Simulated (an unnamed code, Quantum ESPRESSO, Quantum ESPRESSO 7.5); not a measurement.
## Ballistic transmission: Be chain with a S atom bridging one bond

Wanted: the transmission near the Fermi level and the conductance of this junction: Be chain with a S atom bridging one bond.

Method: plane-wave DFT, PBE, GBRV ultrasoft pseudopotentials (cross-check by the unnamed code with PAW datasets), in Quantum ESPRESSO 7.5.

**1. Set-up**

The cell holds 11 atoms: 10 Be and 1 S. Its edges and angles: a = 7.500 Å, b = 7.500 Å, c = 21.700 Å, α = 90.0°, β = 90.0°, γ = 90.0°. Regions: left lead, 5 atoms (5 Be); channel, 1 atom (1 S); right lead, 5 atoms (5 Be). Vacuum lies along a and b. The structure is stacked along c, and the current runs across the ab planes.

As a file:

```cif
data_structure
_symmetry_space_group_name_H-M 'P 1'
_symmetry_Int_Tables_number 1
_cell_length_a 7.5000
_cell_length_b 7.5000
_cell_length_c 21.7000
_cell_angle_alpha 90.000
_cell_angle_beta 90.000
_cell_angle_gamma 90.000
_cell_volume 1220.62
loop_
_atom_site_label
_atom_site_type_symbol
_atom_site_fract_x
_atom_site_fract_y
_atom_site_fract_z
_atom_site_occupancy
Be1 Be 0.50000 0.50000 0.00000 1
Be2 Be 0.50000 0.50000 0.09908 1
Be3 Be 0.50000 0.50000 0.19816 1
Be4 Be 0.50000 0.50000 0.29724 1
Be5 Be 0.50000 0.50000 0.39631 1
S6 S 0.71317 0.50000 0.45046 1
Be7 Be 0.50000 0.50000 0.50461 1
Be8 Be 0.50000 0.50000 0.60369 1
Be9 Be 0.50000 0.50000 0.70276 1
Be10 Be 0.50000 0.50000 0.80184 1
Be11 Be 0.50000 0.50000 0.90092 1
```

**2. Ground state**

One periodic cell holds a stretch of lead, the junction and more lead; the atoms stay as built.

Input file scf.in:

```
&control
  prefix = 'scf'
  outdir = './out'
  pseudo_dir = './pseudo'
  calculation = 'scf'
  tprnfor = .true.
/
&system
  ibrav = 0
  nat = 11
  ntyp = 2
  ecutwfc = 34
  ecutrho = 170
  occupations = 'smearing'
  smearing = 'mv'
  degauss = 0.01
/
&electrons
  conv_thr = 1e-07
  mixing_beta = 0.25
  electron_maxstep = 120
  mixing_mode = 'local-TF'
/
ATOMIC_SPECIES
  Be  9.0122  be_pbe_v1.4.uspp.F.UPF
  S   32.0600  s_pbe_v1.4.uspp.F.UPF
CELL_PARAMETERS angstrom
  7.50000000000000 0.00000000000000 0.00000000000000
  0.00000000000000 7.50000000000000 0.00000000000000
  0.00000000000000 0.00000000000000 21.70000000000000
ATOMIC_POSITIONS crystal
  Be  0.500000000000 0.500000000000 0.000000000000
  Be  0.500000000000 0.500000000000 0.099078341014
  Be  0.500000000000 0.500000000000 0.198156682028
  Be  0.500000000000 0.500000000000 0.297235023041
  Be  0.500000000000 0.500000000000 0.396313364055
  S   0.713167761000 0.500000000000 0.450460829493
  Be  0.500000000000 0.500000000000 0.504608294931
  Be  0.500000000000 0.500000000000 0.603686635945
  Be  0.500000000000 0.500000000000 0.702764976959
  Be  0.500000000000 0.500000000000 0.801843317972
  Be  0.500000000000 0.500000000000 0.900921658986
K_POINTS automatic
  1 1 3 0 0 0
```

Run with:

```
OMP_NUM_THREADS=1 mpirun -n 2 pw.x -nk 1 -in scf.in > scf.out
```

The program printed:

```text
Program PWSCF v.7.5 starts
[citation notice left out]

     Parallel version (MPI & OpenMP), running on       2 processor cores
     Number of MPI processes:                 2
     Threads/MPI process:                     1

     MPI processes distributed on     1 nodes
[...]
Current dimensions of program PWSCF are:
     Max number of different atomic species (ntypx) = 10
     Max number of k-points (npk) =  40000
     Max angular momentum in pseudopotentials (lmaxx) =  4
     Message from routine setup:
     using ibrav=0 with symmetry is DISCOURAGED, use correct ibrav instead

     R & G space division:  proc/nbgrp/npool/nimage =       2
     Subspace diagonalization in iterative solution of the eigenvalue problem:
     a serial algorithm will be used

     Parallelization info
     --------------------
     sticks:   dense  smooth     PW     G-vecs:    dense   smooth      PW
     Min        1354    1088    276               154136   110336   14202
     Max        1355    1089    277               154151   110345   14211
     Sum        2709    2177    553               308287   220681   28413

     Using Slab Decomposition

     bravais-lattice index     =            0
     lattice parameter (alat)  =      14.1729  a.u.
     unit-cell volume          =    8237.1858 (a.u.)^3
     number of atoms/cell      =           11
     number of atomic types    =            2
     number of electrons       =        46.00
     number of Kohn-Sham states=           28
     kinetic-energy cutoff     =      34.0000  Ry
     charge density cutoff     =     170.0000  Ry
     scf convergence threshold =      1.0E-07
     mixing beta               =       0.2500
     number of iterations used =            8  local-TF  mixing
     Exchange-correlation=  SLA  PW   PBX  PBC
                           (   1   4   3   4   0   0   0)

     celldm(1)=  14.172946  celldm(2)=   0.000000  celldm(3)=   0.000000
     celldm(4)=   0.000000  celldm(5)=   0.000000  celldm(6)=   0.000000

     crystal axes: (cart. coord. in units of alat)
               a(1) = (   1.000000   0.000000   0.000000 )
               a(2) = (   0.000000   1.000000   0.000000 )
               a(3) = (   0.000000   0.000000   2.893333 )

     reciprocal axes: (cart. coord. in units 2 pi/alat)
               b(1) = (  1.000000  0.000000  0.000000 )
               b(2) = (  0.000000  1.000000  0.000000 )
               b(3) = (  0.000000  0.000000  0.345622 )

     PseudoPot. # 1 for Be read from file:
     ./pseudo/be_pbe_v1.4.uspp.F.UPF
     Pseudo is Ultrasoft, Zval =  4.0
     Generated by new atomic code, or converted to UPF format
     Using radial grid of  769 points,  6 beta functions with:
                l(1) =   0
                l(2) =   0
                l(3) =   0
                l(4) =   1
                l(5) =   1
                l(6) =   2
     Q(r) pseudized with 10 coefficients,  rinner =    1.000   1.000   1.000
                                                       1.000   1.000

     PseudoPot. # 2 for S  read from file:
     ./pseudo/s_pbe_v1.4.uspp.F.UPF
     Pseudo is Ultrasoft + core correction, Zval =  6.0
     Generated by new atomic code, or converted to UPF format
     Using radial grid of  907 points,  6 beta functions with:
                l(1) =   0
                l(2) =   0
                l(3) =   1
                l(4) =   1
                l(5) =   2
                l(6) =   2
     Q(r) pseudized with  8 coefficients,  rinner =    1.300   1.300   1.300
                                                       1.300   1.300

     atomic species   valence    mass     pseudopotential
     Be                4.00     9.01220     Be( 1.00)
     S                 6.00    32.06000     S ( 1.00)

      2 Sym. Ops. (no inversion) found

   Cartesian axes

     site n.     atom                  positions (alat units)
         1        Be     tau(   1) = (   0.5000000   0.5000000   0.0000000  )
         2        Be     tau(   2) = (   0.5000000   0.5000000   0.2866667  )
         3        Be     tau(   3) = (   0.5000000   0.5000000   0.5733333  )
         4        Be     tau(   4) = (   0.5000000   0.5000000   0.8600000  )
         5        Be     tau(   5) = (   0.5000000   0.5000000   1.1466667  )
         6        S      tau(   6) = (   0.7131678   0.5000000   1.3033333  )
         7        Be     tau(   7) = (   0.5000000   0.5000000   1.4600000  )
         8        Be     tau(   8) = (   0.5000000   0.5000000   1.7466667  )
         9        Be     tau(   9) = (   0.5000000   0.5000000   2.0333333  )
        10        Be     tau(  10) = (   0.5000000   0.5000000   2.3200000  )
        11        Be     tau(  11) = (   0.5000000   0.5000000   2.6066667  )

     number of k points=     2  Marzari-Vanderbilt smearing, width (Ry)=  0.0100
                       cart. coord. in units 2pi/alat
        k(    1) = (   0.0000000   0.0000000   0.0000000), wk =   0.6666667
        k(    2) = (   0.0000000   0.0000000   0.1152074), wk =   1.3333333

     Dense  grid:   308287 G-vectors     FFT dimensions: (  60,  60, 180)

     Smooth grid:   220681 G-vectors     FFT dimensions: (  54,  54, 160)

     Estimated max dynamical RAM per process >     648.30 MB

     Estimated total dynamical RAM >       1.27 GB

     Initial potential from superposition of free atoms

     starting charge      45.9984, renormalised to      46.0000

     negative rho (up, down):  8.244E-03 0.000E+00
     Starting wfcs are   54 randomized atomic wfcs

     total cpu time spent up to now is        2.1 secs

     per-process dynamical memory:   142.4 Mb

     Self-consistent Calculation

     iteration #  1     ecut=    34.00 Ry     beta= 0.25
     Davidson diagonalization with overlap
     ethr =  1.00E-02,  avg # of iterations =  2.0

     negative rho (up, down):  2.508E-03 0.000E+00

     total cpu time spent up to now is        5.7 secs

     total energy              =    -305.15941363 Ry
     estimated scf accuracy    <       0.76024770 Ry

     iteration #  2     ecut=    34.00 Ry     beta= 0.25
[...]
negative rho (up, down):  2.036E-05 0.000E+00

[...]
total energy              =    -304.95128477 Ry
     estimated scf accuracy    <       0.57221994 Ry

     iteration #  3     ecut=    34.00 Ry     beta= 0.25
[...]
negative rho (up, down):  2.173E-05 0.000E+00

[...]
total energy              =    -305.02119647 Ry
     estimated scf accuracy    <       0.85035446 Ry

     iteration #  4     ecut=    34.00 Ry     beta= 0.25
[...]
iteration # 10     ecut=    34.00 Ry     beta= 0.25
[...]
Minimization algorithm failed to find Fermi energy: reverting to bisection
     Possible cause: smearing is larger than the electronic band-gap.

     negative rho (up, down):  1.433E-02 0.000E+00

[...]
total energy              =    -304.99381085 Ry
     estimated scf accuracy    <       0.00206389 Ry

     iteration # 11     ecut=    34.00 Ry     beta= 0.25
[...]
Minimization algorithm failed to find Fermi energy: reverting to bisection
     Possible cause: smearing is larger than the electronic band-gap.

     negative rho (up, down):  1.298E-02 0.000E+00

[...]
total energy              =    -304.99430905 Ry
     estimated scf accuracy    <       0.00063606 Ry

     iteration # 12     ecut=    34.00 Ry     beta= 0.25
[...]
Minimization algorithm failed to find Fermi energy: reverting to bisection
     Possible cause: smearing is larger than the electronic band-gap.

     negative rho (up, down):  1.185E-02 0.000E+00

[...]
total energy              =    -304.99429729 Ry
     estimated scf accuracy    <       0.00053640 Ry

     iteration # 13     ecut=    34.00 Ry     beta= 0.25
[...]
Minimization algorithm failed to find Fermi energy: reverting to bisection
     Possible cause: smearing is larger than the electronic band-gap.

     negative rho (up, down):  1.301E-02 0.000E+00

[...]
total energy              =    -304.99427437 Ry
     estimated scf accuracy    <       0.00026106 Ry

     iteration # 14     ecut=    34.00 Ry     beta= 0.25
[...]
Minimization algorithm failed to find Fermi energy: reverting to bisection
     Possible cause: smearing is larger than the electronic band-gap.

     negative rho (up, down):  1.230E-02 0.000E+00

[...]
total energy              =    -304.99431231 Ry
     estimated scf accuracy    <       0.00021460 Ry

     iteration # 15     ecut=    34.00 Ry     beta= 0.25
[...]
Minimization algorithm failed to find Fermi energy: reverting to bisection
     Possible cause: smearing is larger than the electronic band-gap.

     negative rho (up, down):  1.286E-02 0.000E+00

[...]
total energy              =    -304.99421840 Ry
     estimated scf accuracy    <       0.00012935 Ry

     iteration # 16     ecut=    34.00 Ry     beta= 0.25
[...]
Minimization algorithm failed to find Fermi energy: reverting to bisection
     Possible cause: smearing is larger than the electronic band-gap.

     negative rho (up, down):  1.174E-02 0.000E+00

[...]
total energy              =    -304.99427704 Ry
     estimated scf accuracy    <       0.00005909 Ry

     iteration # 17     ecut=    34.00 Ry     beta= 0.25
[...]
Minimization algorithm failed to find Fermi energy: reverting to bisection
     Possible cause: smearing is larger than the electronic band-gap.

     negative rho (up, down):  1.089E-02 0.000E+00

[...]
total energy              =    -304.99429099 Ry
     estimated scf accuracy    <       0.00003984 Ry

     iteration # 18     ecut=    34.00 Ry     beta= 0.25
[...]
Minimization algorithm failed to find Fermi energy: reverting to bisection
     Possible cause: smearing is larger than the electronic band-gap.

     negative rho (up, down):  1.117E-02 0.000E+00

[...]
total energy              =    -304.99427579 Ry
     estimated scf accuracy    <       0.00001340 Ry

     iteration # 19     ecut=    34.00 Ry     beta= 0.25
[...]
Minimization algorithm failed to find Fermi energy: reverting to bisection
     Possible cause: smearing is larger than the electronic band-gap.

     negative rho (up, down):  1.116E-02 0.000E+00

[...]
total energy              =    -304.99429871 Ry
     estimated scf accuracy    <       0.00000248 Ry

     iteration # 20     ecut=    34.00 Ry     beta= 0.25
[...]
Minimization algorithm failed to find Fermi energy: reverting to bisection
     Possible cause: smearing is larger than the electronic band-gap.

     negative rho (up, down):  1.089E-02 0.000E+00

[...]
total energy              =    -304.99430784 Ry
     estimated scf accuracy    <       0.00000173 Ry

     iteration # 21     ecut=    34.00 Ry     beta= 0.25
[...]
Minimization algorithm failed to find Fermi energy: reverting to bisection
     Possible cause: smearing is larger than the electronic band-gap.

     negative rho (up, down):  1.061E-02 0.000E+00

[...]
total energy              =    -304.99430839 Ry
     estimated scf accuracy    <       0.00000061 Ry

     iteration # 22     ecut=    34.00 Ry     beta= 0.25
[...]
Minimization algorithm failed to find Fermi energy: reverting to bisection
     Possible cause: smearing is larger than the electronic band-gap.

     negative rho (up, down):  1.054E-02 0.000E+00

[...]
End of self-consistent calculation

          k = 0.0000 0.0000 0.0000 ( 27629 PWs)   bands (ev):

  -103.1760-103.1753-103.1537-103.1525-103.1375-103.1353-103.1252-103.1194
  -102.9965-102.9953 -15.1654  -6.8356  -6.4674  -6.4669  -6.0936  -5.8709
    -5.2141  -4.9269  -4.8429  -4.0666  -3.8190  -3.0385  -2.9250  -2.3112
    -2.2181  -2.1466  -1.9086  -1.8554

          k = 0.0000 0.0000 0.1152 ( 27584 PWs)   bands (ev):

  -103.1760-103.1752-103.1535-103.1524-103.1373-103.1351-103.1253-103.1188
  -102.9965-102.9950 -15.1654  -6.8355  -6.5167  -6.3818  -6.1885  -5.7488
    -5.3787  -4.8429  -4.7332  -4.2940  -3.5891  -3.2349  -2.8141  -2.2986
    -2.2208  -2.1937  -1.8955  -1.8023

     the Fermi energy is    -2.7025 ev

!    total energy              =    -304.99430940 Ry
     estimated scf accuracy    <       0.00000007 Ry
     smearing contrib. (-TS)   =       0.00184585 Ry
     internal energy E=F+TS    =    -304.99615525 Ry

     The total energy is F=E-TS. E is the sum of the following terms:
     one-electron contribution =    -379.84149625 Ry
     hartree contribution      =     142.95416093 Ry
     xc contribution           =     -57.10489274 Ry
     ewald contribution        =     -11.00392720 Ry

     convergence has been achieved in  22 iterations

     negative rho (up, down):  1.054E-02 0.000E+00

     Forces acting on atoms (cartesian axes, Ry/au):

     atom    1 type  1   force =     0.00037748    0.00000000    0.00009119
     atom    2 type  1   force =    -0.00152892    0.00000000    0.00045425
     atom    3 type  1   force =     0.00555234    0.00000000    0.00141522
     atom    4 type  1   force =    -0.02245038    0.00000000    0.00978637
     atom    5 type  1   force =     0.05526612    0.00000000   -0.02078206
     atom    6 type  2   force =    -0.07445690    0.00000000    0.00006376
     atom    7 type  1   force =     0.05530856    0.00000000    0.02062375
     atom    8 type  1   force =    -0.02245439    0.00000000   -0.00975640
     atom    9 type  1   force =     0.00553867    0.00000000   -0.00128301
     atom   10 type  1   force =    -0.00152707    0.00000000   -0.00046348
     atom   11 type  1   force =     0.00037449    0.00000000   -0.00014958

     Total force =     0.117406     Total SCF correction =     0.000414

[...]
=------------------------------------------------------------------------------=
   JOB DONE.
=------------------------------------------------------------------------------=
```

Wall time 77 s (2 MPI ranks of Arm Neoverse V2, shared host); peak memory 1.3 GiB; 2.6 min of CPU time.

Read from the output:

```
free energy  : -4149.6590 eV
Fermi energy : -2.703 eV
```

The program's own clock; routines nest. Time by routine:

```
     routine  wall time (s)  calls
       PWSCF          76.63      1
   electrons           73.3      1
     c_bands          24.19     22
     cegterg           22.9     44
    sum_band          19.31     22
       h_psi          18.63    143
        fftw          16.25   6944
        newd          14.33     23
    vloc_psi          14.28    143
     mix_rho          13.81     22
        ffts           8.49   2628
      calbec           3.22    195
    v_of_rho           2.23     23
h_psi:calbec           2.16    143
```

The run needed 22 iterations to bring the estimated error under 1e-07 Ry; the largest force on any atom, held or free, is 1.91 eV/Å.

(Continued in part 2 of 4.)

[Logs are printed without paths, hosts, clocks, repeated set-up lines and the standing remarks that a program may print on its own settings, such as how far it seeks lower states.]

[Hosts, paths, dates, database ids (printed as entryN), source tags and the programs' standing remarks are cut or masked in the printed files.]

[Maps of the electrostatic potential energy from the unnamed code leave out the sawtooth potential of an applied field or a dipole correction, so their vacuum need not be flat; planar profiles and work functions include it.]
